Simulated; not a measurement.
## What other settings do to the phonons of TlBi (model cell, started as wurtzite)

Aim: a phonon run on TlBi (model cell, started as wurtzite) at the usual settings, then tests of other inputs against it.

Main program and level: unnamed code; DFT PBEsol, scalar-relativistic, plane waves, PAW.

Most raw output is cut from this account.

The structure was built from a prototype and need not be the compound's stable phase.

**1. The structure**

Symmetry: P6_3mc, No. 186, hexagonal system. Conventional cell: a = 4.844 Å, b = 4.844 Å, c = 7.922 Å, α = 90.00°, β = 90.00°, γ = 120.00°. Nearest to Tl lie 4 Bi at 2.96 to 2.98 Å. Bi has 4 Tl at 2.96 to 2.98 Å nearest. Farther neighbours are not listed.

Coordinates:

```cif
data_structure
_symmetry_space_group_name_H-M 'P 1'
_symmetry_Int_Tables_number 1
_cell_length_a 4.8438
_cell_length_b 4.8438
_cell_length_c 7.9221
_cell_angle_alpha 90.000
_cell_angle_beta 90.000
_cell_angle_gamma 120.000
_cell_volume 160.97
loop_
_atom_site_label
_atom_site_type_symbol
_atom_site_fract_x
_atom_site_fract_y
_atom_site_fract_z
_atom_site_occupancy
Tl1 Tl 0.33333 0.66667 0.99926 1
Tl2 Tl 0.66667 0.33333 0.49926 1
Bi3 Bi 0.33333 0.66667 0.37574 1
Bi4 Bi 0.66667 0.33333 0.87574 1
```

**2. Modes at Γ**

The cell comes from relaxations at this level that are not shown. The zone centre comes first: it holds the modes that light can see, as far as symmetry allows. No field response is asked, since the mesh shows no gap.

File input.yaml:

```yaml
crystal:
  lattice:
    - [4.8438373941, 0.0, 0.0]
    - [-2.4219186971, 4.1948862351, 0.0]
    - [0.0, 0.0, 7.9220757122]
  atoms:
    - { symbol: Tl, position: [0.3333333333, 0.6666666667, -0.0007403796] }
    - { symbol: Tl, position: [0.6666666667, 0.3333333333, 0.4992596204] }
    - { symbol: Bi, position: [0.3333333333, 0.6666666667, 0.3757403796] }
    - { symbol: Bi, position: [0.6666666667, 0.3333333333, 0.8757403796] }
kpoints:
  mp_grid: { grid: [12, 12, 6] }
hamiltonian:
  xc: pbesol
scf:
  occupations: { method: methfessel_paxton, width: 0.2 }
output:
  eigenvalues: true
phonons:
  method: dfpt
```

Launch:

```
dft run input.yaml --threads 4 --pin off --max-ram 7168MiB --backend cpu --events-out ev --progress --plain --runs-dir out
```

Run time: 2.4 min. Hardware: 4 threads of Arm Neoverse V2, shared host; peak memory 4.1 GiB.

Numbers from this step:

```yaml
volume_per_atom: 40.24 Å³
gap_on_the_k_mesh: 0 eV
sum_rule_residual_before_enforcement: 3.94e-5 eV/Å²
point_group: 6mm
highest_optical_mode_at_the_zone_centre_no_lo_to_term: 111 cm⁻¹
lowest_optical_zone_centre_mode: 4.65 cm⁻¹
```

Patterns of degenerate modes are one choice out of their space. Modes at Γ, with each element's share of the kinetic energy:

```csv
mode,frequency (cm⁻¹),symmetry,Tl %,Bi %
1,0.0,acoustic,49,51
2,0.0,acoustic,49,51
3,0.0,acoustic,49,51
4,4.7,E2,54,46
5,4.7,E2,54,46
6,76.6,B1,57,43
7,101.1,B1,43,57
8,106.4,A1,51,49
9,108.8,E2,46,54
10,108.8,E2,46,54
11,111.0,E1,51,49
12,111.0,E1,51,49
```

Displacements in mode 6 (76.6 cm⁻¹), the largest set to 1:
```
Tl1  0.00  0.00 -1.00
Tl2  0.00  0.00  1.00
Bi3  0.00  0.00 -0.86
Bi4  0.00  0.00  0.86
```

Displacements in mode 9 (108.8 cm⁻¹), the largest set to 1:
```
Tl1  0.00 -0.93  0.00
Tl2  0.00  0.93  0.00
Bi3  0.00 -1.00  0.00
Bi4  0.00  1.00  0.00
```

Before it was imposed, the acoustic sum rule was missed by 3.9e-5 eV/Å². Small misses are needed for a sound result but don't prove that mesh and cutoff are converged. The lowest optical mode is real, 4.7 cm⁻¹.

**3. Response at finite wavevector**

The mesh has a single point along some directions, so zone-edge points there are not solved. Linear response on a 2×2×1 q mesh gives force constants as far as a supercell of that size would.

input.yaml: that of step 2 with these lines changed.

```diff
@@ -20 +20,9 @@
   method: dfpt
+  qmesh: [2, 2, 1]
+  temperatures: { t_max: 1000, t_step: 50 }
+  qpath:
+    path:
+      - [[0.0, 0.0, 0.0], [0.5, 0.0, 0.0], [0.33333333, 0.33333333, 0.0], [0.0, 0.0, 0.0], [0.0, 0.0, 0.5], [0.5, 0.0, 0.5], [0.33333333, 0.33333333, 0.5], [0.0, 0.0, 0.5]]
+      - [[0.5, 0.0, 0.5], [0.5, 0.0, 0.0]]
+      - [[0.33333333, 0.33333333, 0.5], [0.33333333, 0.33333333, 0.0]]
+    npoints: 10
```

Run time: 4.6 min. Hardware: 4 threads; peak memory 3.3 GiB; 18 min of CPU time.

This step gave:

```yaml
sum_rule_residual_before_enforcement: 4.84e-5 eV/Å²
lowest_mode_on_the_q_mesh_acoustic_modes_at_gamma_apart: -18.59 cm⁻¹
highest_frequency_at_a_solved_wavevector_no_lo_to_term_at_gamma: 113.6 cm⁻¹
```

Frequencies (cm⁻¹) solved at each irreducible wavevector; negative means imaginary. Frequencies by wavevector, by row:

```csv
q in reciprocal lattice units,star,mode 1,mode 2,mode 3,mode 4,mode 10,mode 11,mode 12
0 0 0,1,0,0,0,4.7,108.8,111,111
0 -0.5 0,3,-18.6,-14,11.6,23.1,112.1,112.5,113.6
```

Symmetry leaves 2 wavevectors to solve. The lowest mode among them, the acoustic zeros apart, lies at q = (0, -0.5, 0) and is imaginary, 18.6i cm⁻¹, so the energy falls along it.

**4. Test: looser force threshold**

The change under test: looser force threshold. Small displacements give small forces, which a loose threshold can swamp. Against the base run the input also has finite displacements, to which this key belongs, in place of linear response, in the unit cell and a cap on SCF iterations.

input.yaml, the sections that differ from step 3:

```yaml
scf:
  occupations: { method: methfessel_paxton, width: 0.2 }
  max_iter: 60
phonons:
  method: fd
  supercell: [1, 1, 1]
  dr2_threshold: 0.0001
  amplitude: 0.002
# crystal, kpoints, hamiltonian, output: as in step 3
```

The job ended after 62 s (4 threads; peak memory 1.2 GiB; 4.1 min of CPU time).

The run finished. A setting was moved off its sound value on purpose, so it serves as a test and not as the result.

The fault put into the input: a force threshold too loose for the displacement.

**5. Test: response accuracy low**

The change under test: response accuracy low. The key sets when the response loops end.

input.yaml, the sections that differ from step 4:

```yaml
scf:
  occupations: { method: methfessel_paxton, width: 0.2 }
phonons:
  method: dfpt
  qmesh: [2, 2, 1]
  temperatures: { t_max: 1000, t_step: 50 }
  qpath:
    path:
      - [[0.0, 0.0, 0.0], [0.5, 0.0, 0.0], [0.33333333, 0.33333333, 0.0], [0.0, 0.0, 0.0], [0.0, 0.0, 0.5], [0.5, 0.0, 0.5], [0.33333333, 0.33333333, 0.5], [0.0, 0.0, 0.5]]
      - [[0.5, 0.0, 0.5], [0.5, 0.0, 0.0]]
      - [[0.33333333, 0.33333333, 0.5], [0.33333333, 0.33333333, 0.0]]
    npoints: 10
  response_accuracy: low
# crystal, kpoints, hamiltonian, output: as in step 4
```

Wall time 4.2 min (4 threads); peak memory 3.3 GiB; 17 min of CPU time.

Numbers from this step:

```yaml
sum_rule_residual_before_enforcement: 7.10e-4 eV/Å²
lowest_optical_zone_centre_mode: 4.66 cm⁻¹
lowest_mode_on_the_q_mesh_acoustic_modes_at_gamma_apart: -18.58 cm⁻¹
```

Frequencies (cm⁻¹) solved at each irreducible wavevector; negative means imaginary. Frequencies by wavevector, by row:

```csv
q in reciprocal lattice units,star,mode 1,mode 2,mode 3,mode 4,mode 10,mode 11,mode 12
0 0 0,1,0,0,0,4.7,108.8,111,111
0 -0.5 0,3,-18.6,-14,11.6,23.1,112.1,112.5,113.6
```

Patterns of degenerate modes are one choice out of their space. Modes at Γ, with each element's share of the kinetic energy:

(Unchanged from step 2.)

With response accuracy low the modes on the same q mesh, paired by rank, move by less than 0.1 cm⁻¹.

**6. Test: Fermi-Dirac smearing 0.025 eV**

The change under test: Fermi-Dirac smearing 0.025 eV. Smearing changes how the states near the Fermi level or the gap screen a displacement.

input.yaml: that of step 5 with these lines changed.

```diff
@@ -15,3 +15,3 @@
 scf:
-  occupations: { method: methfessel_paxton, width: 0.2 }
+  occupations: { method: fermi_dirac, width: 0.025 }
 output:
@@ -28,2 +28 @@
     npoints: 10
-  response_accuracy: low
```

Run time: 4.1 min. Hardware: 4 threads; peak memory 3.2 GiB.

The run was cut off at the time limit after its SCF cycle had converged; no result of it is taken.

The program's message: “Warning: RAYON”

**7. Summary of results**

```
highest optical mode at the zone centre (no LO-TO term), base                  : 111 cm⁻¹
lowest optical zone-centre mode, base                                          : 4.7 cm⁻¹
highest optical mode at the zone centre (no LO-TO term), response accuracy low : 111 cm⁻¹
lowest optical zone-centre mode, response accuracy low                         : 4.7 cm⁻¹
```

In words: Of the tests that ran, the largest move (4.3 cm⁻¹) comes with looser force threshold. With finite displacements and looser force threshold in place of linear response, the modes at Γ move by up to 4.3 cm⁻¹, and the result is not to be trusted. With response accuracy low the modes on the same q mesh, paired by rank, move by less than 0.1 cm⁻¹. With Fermi-Dirac smearing 0.025 eV the run was stopped at its time limit after 245 s, which says nothing on the setting. The base run itself has imaginary modes: it ran to its end, but the structure is not a minimum. The q mesh is too sparse to interpolate, so only the solved wavevectors are given. With no gap, or one that is small against the smearing, the frequencies hang on the k mesh and the smearing, most of all near Kohn anomalies. An optical mode within 15 cm⁻¹ of zero is at the mercy of small errors in the force constants, and even its sign is uncertain. Spin-orbit coupling is left out, which can matter for the heavy elements here. The starting cell was built on a prototype and not taken from a measurement, so the phase need not exist. These are harmonic frequencies at zero temperature: anharmonic shifts, linewidths and thermal expansion are left out.

[Logs are printed without paths, hosts, clocks, repeated set-up lines and the standing remarks that a program may print on its own settings, such as how far it seeks lower states.]

[Hosts, paths, dates, database ids (printed as entryN), source tags and the programs' standing remarks are cut or masked in the printed files.]
